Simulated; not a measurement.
## GaSb (F-43m): a band-gap study from r2SCAN to G0W0 at the band limit

Wanted: the gap of GaSb (F-43m) by functionals, hybrids and G0W0, carried to the basis limit, with what remains uncertain.

Method: density functionals, hybrids, G0W0, plane waves, PAW.

The database entry behind the starting cell differs from later determinations by our own check (about 0.4 % long), so it need not match the best structure at ambient conditions.

## Step 1: The structure

Symmetry: F-43m, No. 216, cubic system. The conventional cell has a = 6.118 Å, b = 6.118 Å, c = 6.118 Å, α = 90.00°, β = 90.00°, γ = 90.00°. Nearest to Ga lie 4 Sb at 2.65 Å. Nearest to Sb lie 4 Ga at 2.65 Å. Farther neighbours are not listed.

Structure file:

```cif
data_structure
_symmetry_space_group_name_H-M 'P 1'
_symmetry_Int_Tables_number 1
_cell_length_a 4.3261
_cell_length_b 4.3261
_cell_length_c 4.3261
_cell_angle_alpha 60.000
_cell_angle_beta 60.000
_cell_angle_gamma 60.000
_cell_volume 57.25
loop_
_atom_site_label
_atom_site_type_symbol
_atom_site_fract_x
_atom_site_fract_y
_atom_site_fract_z
_atom_site_occupancy
Ga1 Ga 0.00000 0.00000 0.00000 1
Sb2 Sb 0.25000 0.25000 0.25000 1
```

The cell and positions come from the Crystallography Open Database and are kept as given unless a step says otherwise. Spin-orbit coupling is left out unless a step names it.

## Step 2: r2SCAN bands

The cheap functional maps the bands first; the places of the edges decide which points the dearer methods must see.

This step: DFT, r2SCAN, plane waves, PAW; PAW set soft_1.

File input.yaml:

```yaml
crystal:
  lattice:
    - [0.0, 3.059, 3.059]
    - [3.059, 0.0, 3.059]
    - [3.059, 3.059, 0.0]
  atoms:
    - { symbol: Ga, position: [0.0, 0.0, 0.0] }
    - { symbol: Sb, position: [0.25, 0.25, 0.25] }
kpoints:
  mp_grid: { grid: [6, 6, 6] }
  band_path:
    path:
      - [[0.0, 0.0, 0.0], [-0.5, -0.5, 0.0], [-0.375, -0.375, 0.25]]
      - [[-0.375, 0.0, 0.375], [0.0, 0.0, 0.0], [0.0, 0.0, 0.5], [-0.5, -0.25, 0.25], [-0.5, -0.5, 0.0]]
    npoints: 10
hamiltonian:
  xc: r2scan
  pseudopotentials: { kind: paw, paw: { folder: soft_1 } }
scf:
  occupations: { method: fermi_dirac, width: 0.02 }
  n_extra_bands: 4
output:
  eigenvalues: true
  write_density: true
  write_potential: true
  elf: true
  volumetric_format: npy
```

Command:

```console
$ dft run input.yaml --threads 3 --pin off --max-ram 92160MiB --backend cuda --events-out ev --progress --plain --runs-dir out --devices 1 --max-vram 13GiB
```

Numbers of over 12 decimals in the logs are rounded to 6 here.

The program printed:

```text
scf.n_extra_bands = 4 over 14 filled bands (N_el = 28.0): the run solves 18 bands
GPUs: using 1 of 1 available (devices: 1).
Engine: dft, x86_64-unknown-linux-gnu
Pseudopotentials: kind: paw
Pseudopotential: Ga, paw, valence charge 13, recommended cutoff 500 eV (meta_gga), soft_1/Ga.paw
Pseudopotential: Sb, paw, valence charge 15, recommended cutoff 500 eV (meta_gga), soft_1/Sb.paw
Functional definition: r2SCAN
  parameter k0 = 0.174
  parameter k1 = 0.065
  parameter a1 = 4.9479
  exchange = r2scan_x(k0 = k0, k1 = k1, a1 = a1)
  correlation = r2scan_c
device memory: the entry about to start is reckoned to put 1.1 GiB on a device that reports 40.8 GiB free (of which the cap on the GPU budget leaves the run 13.0 GiB)
GPU FFT provider: cuFFT
GPU libraries: cuBLAS 13.8.2, cuFFT 12.4.0, cuSOLVER 12.3.4
Crystal: 2 atoms, lattice volume = 57.249 Å³
Basis set: ecut = 500 eV, 1459 PW (Γ), exchange–correlation on 128×128×128 points (64 copies of the dense FFT grid, shifted against one another)
Bands: 18, of which v1, the nominal top of the filled ones, is band 14 counted from 1 (13 counted from 0)
Symmetry: 24 space group operations
Space group: F-43m (ITA 216), of the structure as read, at distance tolerance 3.9e-5 Å
k-points: 16 of 216 (time reversal used)
Non-local potential: Ga, projectors of the file, l = 0: 2, l = 1: 2, l = 2: 3, l = 3: 1
Non-local potential: Sb, projectors of the file, l = 0: 2, l = 1: 2, l = 2: 2, l = 3: 1
PAW form: soft (Blöchl's): semilocal exchange-correlation on the pseudo side does not see the compensation charge
PAW frozen core: Ga, regenerated for the run's functional (the file was generated under x = pbe(κ = 0.804, μ = 0.219515), c = pbe(β = 0.066725))
PAW frozen core: Sb, regenerated for the run's functional (the file was generated under x = pbe(κ = 0.804, μ = 0.219515), c = pbe(β = 0.066725))
PAW one-centre angular grid: Ga, 590 points (default); XC on 160 Gauss nodes
PAW one-centre angular grid: Sb, 590 points (default); XC on 160 Gauss nodes
Initial density: superposition of atomic densities (chi_scale 0.1, normalization cell, long waves kept (reshape's long-wave potential 0.00 eV rms))
Initial wavefunctions: pseudopotential atomic-orbital guess
GPU buffer pool allocated for 32768 grid points (all kernels)
GPU transforms: local potential and band sums: pruned to the plane-wave sphere, on 32×32×32
Functional: x = r2scan, c = r2scan; τ floored in thin density (d = 2e-4 eV/Å³)
iter 1 solved again at ethr=1.73e-3 eV; its pass at ethr=3.10e-3 eV (dr2=4.85e-1 eV) is discarded
SCF iter   1: F=—  HF=-10289.865782 eV  |F-HF|=—  |Δ(HF+E_count)|=         —  Δρ=3.70e-2  dr2=4.84e-1  dr2_τ=4.90e-3  ethr=1.73e-3  ⟨swp⟩=1.0  Hψ=1978  notcnv=0
preconditioner: auto → none  [insulator: Δε(μ)=0.161 eV  Ē_g=15.583 eV  σ=0.020 eV  W_gap=0.96  n_scr=14 (ndim 8)  ℏωp=20.8 eV  f_vac=0.007  D(μ)=0.03/eV (n_scr^D=0)  ε∞_Penn≈2.8]
SCF iter   2: F=—  HF=-10289.895449 eV  |F-HF|=—  |Δ(HF+E_count)|=   2.97e-2  Δρ=1.71e-2  dr2=8.81e-2  dr2_τ=8.94e-4  ethr=1.73e-3  ⟨swp⟩=2.7  Hψ=462  notcnv=0
SCF iter   3: F=—  HF=-10289.923843 eV  |F-HF|=—  |Δ(HF+E_count)|=   2.84e-2  Δρ=7.40e-3  dr2=2.46e-2  dr2_τ=1.53e-4  ethr=3.15e-4  ⟨swp⟩=2.4  Hψ=636  notcnv=0
SCF iter   4: F=—  HF=-10289.912777 eV  |F-HF|=—  |Δ(HF+E_count)|=   1.11e-2  Δρ=7.27e-4  dr2=1.47e-4  dr2_τ=5.32e-6  ethr=8.80e-5  ⟨swp⟩=3.0  Hψ=548  notcnv=0
SCF iter   5: F=—  HF=-10289.912878 eV  |F-HF|=—  |Δ(HF+E_count)|=   1.01e-4  Δρ=3.50e-4  dr2=2.47e-5  dr2_τ=5.30e-7  ethr=5.25e-7  ⟨swp⟩=2.0  Hψ=512  notcnv=0
SCF iter   6: F=—  HF=-10289.912877 eV  |F-HF|=—  |Δ(HF+E_count)|=   1.15e-6  Δρ=3.88e-5  dr2=6.03e-7  dr2_τ=1.20e-8  ethr=8.83e-8  ⟨swp⟩=2.0  Hψ=512  notcnv=0
SCF iter   7: F=-10289.912877 eV  HF=-10289.912877 eV  |F-HF|=1.73e-8  |Δ(HF+E_count)|=   9.30e-8  Δρ=1.09e-5  dr2=3.59e-8  dr2_τ=6.02e-10  ethr=3.57e-10  ⟨swp⟩=5.1  Hψ=1154  notcnv=0
SCF 1 converged in 7 iterations: F = -10289.912877 eV  dr2 = 3.59e-8
[...]
device memory: the entry about to start is reckoned to put 1.5 GiB on a device that reports 37.5 GiB free (of which the cap on the GPU budget leaves the run 13.0 GiB)
NSCF: frozen V_eff on 62 k-points, pencils in batches of 32, up to order 80
SCF converged after 7 iterations
Free energy (F): -10289.912877 eV
Harris-Foulkes:  -10289.912877 eV  (|F-HF|=1.73e-8)
Internal energy: -10289.912877 eV  (E = F + TS)
E sigma→0 (E₀):  -10289.912877 eV
Entropy (-TS):   -0.000000 eV (-0.000 meV/atom)
Fermi energy:    7.885565 eV
--- Per-component energies (eV) ---
  E_band       = -276.168264
  E_kinetic    = 273.689674
  E_local      = -3381.909574  (includes V_loc(G=0)·N_el)
  E_nonlocal   = 299.715538
  E_hartree    = 1734.538819
  E_xc         = -147.121997
  E_vxc        = -151.484152  (∫ρ·V_xc dr)
  E_paw        = -6574.759270  (= ΣΔE_a)
  E_vpaw       = -793.878907  (= ΣTr[D̂ρ^β])
  E_aug_tail   = 0.000080  (compensation charges beyond the density's cutoff)
  E_vtau       = 8.618321  (kinetic-family band-sum trace: ∫τ·v_τ [+ j·A + Jᵃ·Aᵃ] dr)
  E_ewald      = -2493.919138
  E_core_change = -0.147008  (= ΣΔE_core)
  E_smearing   = -0.000000  (= −TS)
  E_closure    = 0.000000  (closes the sum)
  Σ components = -10289.912877   (vs F -10289.912877, Δ=0.00e0)
--- Band table (eV; the first three rows and the last of 16) ---
  k-point 0: bands = [... 10 lower, -4.2861, 7.6391, 7.6391, 7.6391, 8.1100, 10.6314, 10.6314, 10.6314]
  k-point 1: bands = [... 10 lower, -3.9880, 4.9461, 7.2190, 7.2190, 8.9572, 11.2018, 11.2018, 11.9636]
  k-point 2: bands = [... 10 lower, -3.1924, 2.3311, 6.6474, 6.6474, 8.5310, 11.6838, 11.6838, 14.5572]
  k-point 15: bands = [... 10 lower, -1.6456, 0.7154, 4.3340, 4.5135, 10.4831, 10.7619, 14.1581, 14.2171]
```

It took 8.2 s on 1 × NVIDIA H100 80GB HBM3 (shared by 6 runs) with 3 threads of AMD EPYC 7R13 (Zen 3), shared host; peak memory 0.96 GiB.

Reading the cycles: dr2 is the Hartree energy of the density residual (eV), the measure of convergence; HF is the Harris–Foulkes estimate of the energy, which meets the free energy F at convergence.

This step gave:

```
filled bands         : 14
gap                  : 0.4709 eV
valence top at       : Γ
conduction bottom at : Γ
least direct gap     : 0.4709 eV
```

The gap is direct, at Γ.

Electronic bands along the path, in eV, zero at the top of the highest nominally filled band:

```
    point  band 11  band 12  band 13  band 14  band 15  band 16  band 17  band 18
        Γ   -11.93     0.00     0.00     0.00     0.47     2.99     2.99     2.99
  halfway   -11.04    -4.10    -1.74    -1.74     1.47     3.05     5.89     5.89
        X    -9.32    -7.03    -2.69    -2.69     1.13     1.49     9.31     9.31
  halfway    -9.31    -6.99    -3.16    -2.59     1.37     2.26     8.40     8.58
        U    -9.39    -6.84    -3.74    -2.29     1.65     4.21     7.12     7.28
jump to K    -9.39    -6.84    -3.74    -2.29     1.65     4.21     7.12     7.28
  halfway   -10.96    -4.54    -2.46    -0.74     2.24     4.07     4.30     5.22
        Γ   -11.93     0.00     0.00     0.00     0.47     2.99     2.99     2.99
  halfway   -11.27    -4.09    -0.73    -0.73     1.11     3.91     3.91     5.66
        L   -10.20    -6.57    -1.21    -1.21     0.70     4.03     4.03     6.93
  halfway    -9.83    -6.54    -3.19    -1.97     2.60     3.73     5.77     6.90
        W    -9.27    -6.89    -3.47    -3.25     4.03     4.63     4.83     5.12
  halfway    -9.30    -6.96    -3.12    -3.00     2.18     2.47     7.45     7.53
        X    -9.32    -7.03    -2.69    -2.69     1.13     1.49     9.31     9.31
```

The electronic bands as a text plot (rows in eV, shown from -8.0 to 3.0 only):

```
    2.8 |++++   +       +             ++              ++    ++
    2.3 |        +     +    +++++                    +        +
    1.8 |  ++++   ++      ++     +++                +         ++
    1.4 |      ++   ++++++          +    +++       +           ++
    0.9 | +      +++++               +  +   +++++ +
    0.5 |+                            ++         +
    0.0 |**                         ******
   -0.4 |  *                     ****   * **
   -0.9 | * *                  **    *      ***
   -1.4 |  * **              **   **     *     ******
   -1.8 |      *           **    *  *              * **
   -2.3 |   *   **      ***     *         *         *  *
   -2.7 |         ******          **                 *  *     ***
   -3.2 |    **        *       *           *          *  ******
   -3.6 |               *******  *                     *****
   -4.1 |      *                            *
   -4.6 |                       *
   -5.0 |       *                            *
   -5.5 |        *             *              *
   -5.9 |                    **                *
   -6.4 |         **        *                   ********
   -6.9 |           ********                            *********
   -7.3 |
   -7.8 |
         Γ           X  U|K            Γ         L        W     X
```

Valence density in the ac plane of a cell with a along [110], b along [-110] and c along [001] of the cube at fractional y = 0.000, with atoms of Ga and Sb within 0.2 Å of it. It is the smooth field of the valence electrons, not physical close to the nuclei.

Ten steps, logarithmic in the rise over the least value, from '0' (0 e/Å³) to '9' (34 e/Å³), each cell a mean:
```
852111111137852111111137
321122321123321122321123
111235642111111235642111
001257863100001257863100
000147763100000147763100
000124431000000124431000
000011110000000011110000
000000000000000000000000
000000000000000000000000
000000000000000000000000
000000000000000000000000
000000000000000000000000
000000000000000000000000
210000000011210000000011
631000000125631000000125
962100000148962100000148
```
Columns run along a (8.7 Å), rows up along c (6.1 Å), edges of the conventional cell, whose origin can differ from the input's. Atoms in or near the plane, at fractional coordinates: Ga at (0.50, 0.00), Ga at (0.00, 0.00), Sb at (0.75, 0.75), Sb at (0.25, 0.75).

Electrostatic potential energy in the ac plane of a cell with a along [110], b along [-110] and c along [001] of the cube at fractional y = 0.000, with atoms of Ga and Sb within 0.2 Å of it. With pseudopotentials it is smooth inside the atoms' cores, unlike the true potential.

Ten even steps from '_' (-32 eV) to '@' (24 eV), each cell a mean:
```
@@%%++************++**@@@@%%++************++**@@
##++++**==--::--++**++**##++++**==--::--++**++**
++****++..______--******++****++..______--******
####**--________::++########**--________::++####
####**==________::**########**==________::**####
######++::____..==**##########++::____..==**####
######****====++**############****====++**######
############**######################**##########
################################################
################################################
################################################
################################################
**####################****####################**
++++**############****++++++**############****++
%%**++**##########**++%%%%**++**##########**++%%
@@@@++**##########++##@@@@@@++**##########++##@@
```
Columns run along a (8.7 Å; values clipped at the 3rd and 97th percentile), rows up along c (6.1 Å), edges of the conventional cell, whose origin can differ from the input's. Atoms in or near the plane, at fractional coordinates: Ga at (0.50, 0.00), Ga at (0.00, 0.00), Sb at (0.75, 0.75), Sb at (0.25, 0.75).

## Step 3: r2SCAN+SOC

The many-body steps leave out spin-orbit coupling, so its effect is taken from a two-component run, with twice the bands.

This step: DFT, r2SCAN with spin-orbit coupling, plane waves, PAW; PAW set soft_1.

File input.yaml:

```yaml
crystal:
  lattice:
    - [0.0, 3.059, 3.059]
    - [3.059, 0.0, 3.059]
    - [3.059, 3.059, 0.0]
  atoms:
    - { symbol: Ga, position: [0.0, 0.0, 0.0] }
    - { symbol: Sb, position: [0.25, 0.25, 0.25] }
kpoints:
  mp_grid: { grid: [6, 6, 6] }
  band_path:
    path:
      - [0.0, 0.0, 0.0]
      - [-0.5, -0.5, 0.0]
      - [-0.375, -0.375, 0.25]
      - [-0.375, 0.0, 0.375]
      - [0.0, 0.0, 0.5]
      - [-0.5, -0.25, 0.25]
    npoints: 1
hamiltonian:
  xc: r2scan
  pseudopotentials: { kind: paw_fr, paw: { folder: soft_1 } }
scf:
  occupations: { method: fermi_dirac, width: 0.02 }
  n_extra_bands: 8
magnetization:
  noncollinear: true
  spin_orbit: true
output:
  eigenvalues: true
```

The program printed:

```text
[...]
GPUs: using 1 of 1 available (devices: 1).
[...]
non-collinear run that drives no moment, with spin-orbit: no starting moment large enough to seed its density (crystal.atoms[].spin), no starting occupations that ask for one, no magnetisation constraint and no magnetic field, so the semilocal B_xc is pinned to zero
[...]
GPU FFT provider: cuFFT
[...]
k-point 0: bands = [... 24 lower, 7.8592, 7.8592, 7.8592, 7.8592, 8.1160, 8.1160, 10.4917, 10.4917, ... 4 higher]
  k-point 1: bands = [... 24 lower, 6.9931, 6.9931, 7.4207, 7.4211, 8.9610, 8.9610, 11.1160, 11.1160, ... 4 higher]
  k-point 2: bands = [... 24 lower, 6.4299, 6.4299, 6.8369, 6.8371, 8.5336, 8.5336, 11.6099, 11.6099, ... 4 higher]
  k-point 15: bands = [... 24 lower, 4.1395, 4.4284, 4.5374, 4.5505, 10.3634, 10.5736, 10.7547, 10.7766, ... 4 higher]
[key lines of the parts left out:]
SCF converged after 7 iterations
Magnetization: |M| = 0.0000 μB,  M = (+0.0000, +0.0000, +0.0000) μB
Free energy (F): -10276.632947 eV
Fermi energy:    7.994527 eV
```

The job ended after 8.1 s (1 × NVIDIA H100 80GB HBM3 (shared by 6 runs) with 3 threads; peak memory 1 GiB).

This step gave:

```yaml
gap: 0.2568 eV
valence_top_at: Γ
conduction_bottom_at: Γ
least_direct_gap: 0.2568 eV
```

The gap stands −0.21 eV against r2SCAN.

## Step 4: HSE06

HSE06 mixes in a quarter of exact exchange at short range. Exchange couples all pairs of k points, which makes a full band path dear, so levels are read on the mesh and at chosen points.

This step: DFT, HSE06, plane waves, PAW; PAW set soft_1.

File input.yaml:

```yaml
crystal:
  lattice:
    - [0.0, 3.059, 3.059]
    - [3.059, 0.0, 3.059]
    - [3.059, 3.059, 0.0]
  atoms:
    - { symbol: Ga, position: [0.0, 0.0, 0.0] }
    - { symbol: Sb, position: [0.25, 0.25, 0.25] }
kpoints:
  mp_grid: { grid: [4, 4, 4] }
  band_path:
    path:
      - [0.0, 0.0, 0.0]
      - [-0.5, -0.5, 0.0]
      - [-0.375, -0.375, 0.25]
      - [-0.375, 0.0, 0.375]
      - [0.0, 0.0, 0.5]
      - [-0.5, -0.25, 0.25]
    npoints: 1
hamiltonian:
  xc: hse06
  pseudopotentials: { kind: paw, paw: { folder: soft_1 } }
scf:
  occupations: { method: fixed }
  n_extra_bands: 4
output:
  eigenvalues: true
  write_density: true
  write_potential: true
  elf: true
  volumetric_format: npy
```

The program printed:

```text
[...]
GPUs: using 1 of 1 available (devices: 1).
[...]
davidson cushion auto → on  (no smearing: the cushion is to keep the highest requested band from converging to the state above it; pin scf.eigensolver.cushion to override)
[...]
GPU FFT provider: cuFFT
GPU libraries: cuBLAS 13.8.2, cuFFT 12.4.0, cuSOLVER 12.3.4
Crystal: 2 atoms, lattice volume = 57.249 Å³
Basis set: ecut = 420 eV, 1139 PW (Γ)
[...]
E sigma→0 (E₀):  -10272.590644 eV
Fermi energy:    7.487417 eV
[...]
--- Band table (eV; the first three rows and the last of 8) ---
  k-point 0: bands = [... 10 lower, -5.0939, 7.4874, 7.4874, 7.4874, 8.3722, 10.9370, 10.9370, 10.9370]
  k-point 1: bands = [... 10 lower, -4.4122, 3.2413, 6.7433, 6.7433, 8.9926, 11.8548, 11.8548, 13.5730]
  k-point 2: bands = [... 10 lower, -3.2822, 0.5857, 6.2438, 6.2438, 8.5557, 11.9448, 11.9448, 14.7432]
  k-point 7: bands = [... 10 lower, -2.2996, 0.2625, 3.8777, 4.1290, 12.0239, 12.4689, 12.7587, 12.9698]
[key lines of the parts left out:]
Free energy (F): -10272.590644 eV
```

The job ended after 18 s (1 × NVIDIA H100 80GB HBM3 (shared by 6 runs) with 3 threads; peak memory 1.1 GiB; 13 s of CPU time).

This step gave:

```
gap                  : 0.8848 eV
valence top at       : Γ
conduction bottom at : Γ
least direct gap     : 0.8848 eV
```

The gap stands +0.41 eV against r2SCAN.

## Step 5: HSE06+SOC

This step: DFT, HSE06 with spin-orbit coupling, plane waves, PAW; PAW set soft_1.

input.yaml, as its differences from that of step 4:

```diff
@@ -21,6 +21,9 @@
   xc: hse06
-  pseudopotentials: { kind: paw, paw: { folder: soft_1 } }
+  pseudopotentials: { kind: paw_fr, paw: { folder: soft_1 } }
 scf:
-  occupations: { method: fixed }
-  n_extra_bands: 4
+  occupations: { method: fermi_dirac, width: 0.02 }
+  n_extra_bands: 8
+magnetization:
+  noncollinear: true
+  spin_orbit: true
 output:
```

The program printed:

```text
[...]
GPUs: using 1 of 1 available (devices: 1).
[...]
GPU FFT provider: cuFFT
GPU libraries: cuBLAS 13.8.2, cuFFT 12.4.0, cuSOLVER 12.3.4
Crystal: 2 atoms, lattice volume = 57.249 Å³
Basis set: ecut = 420 eV, 1139 PW (Γ)
Bands: 36, of which v1, the nominal top of the filled ones, is band 28 counted from 1 (27 counted from 0)
Symmetry: 24 space group operations + 24 with time reversal
[...]
--- Band table (eV; the first three rows and the last of 8) ---
  k-point 0: bands = [... 24 lower, 7.7308, 7.7308, 7.7308, 7.7308, 8.3756, 8.3756, 10.7861, 10.7861, ... 4 higher]
  k-point 1: bands = [... 24 lower, 6.5000, 6.5000, 6.9604, 6.9609, 8.9942, 8.9942, 11.7644, 11.7644, ... 4 higher]
  k-point 2: bands = [... 24 lower, 6.0070, 6.0070, 6.4533, 6.4533, 8.5578, 8.5578, 11.8857, 11.8857, ... 4 higher]
  k-point 7: bands = [... 24 lower, 3.6509, 4.0189, 4.1427, 4.1627, 11.7817, 12.1887, 12.4595, 12.5187, ... 4 higher]
[key lines of the parts left out:]
Magnetization: |M| = 0.0000 μB,  M = (+0.0000, +0.0000, +0.0000) μB
Free energy (F): -10269.916603 eV
Fermi energy:    8.060095 eV
```

It took 30 s on 1 × NVIDIA H100 80GB HBM3 (shared by 6 runs) with 3 threads; peak memory 1.4 GiB.

This step gave:

| Quantity | Value |
| --- | --- |
| gap | 0.6448 eV |
| valence top at | Γ |
| conduction bottom at | Γ |
| least direct gap | 0.6448 eV |

The gap stands −0.24 eV against HSE06.

(Part 1 of 2 ends here.)

[Paths, hosts, dates, memory and timing lines, banners, echoed tables and standing remarks are left out of the program output.]

[Logs are printed without paths, hosts, clocks, repeated set-up lines and the standing remarks that a program may print on its own settings, such as how far it seeks lower states.]

[Runs of the session that timed out or met a known fault of the program may be left out.]

[Cells called generated may have been cut or substituted from an entry of the Crystallography Open Database or the Materials Project.]

[Hosts, paths, dates, database ids (printed as entryN), source tags and the programs' standing remarks are cut or masked in the printed files.]
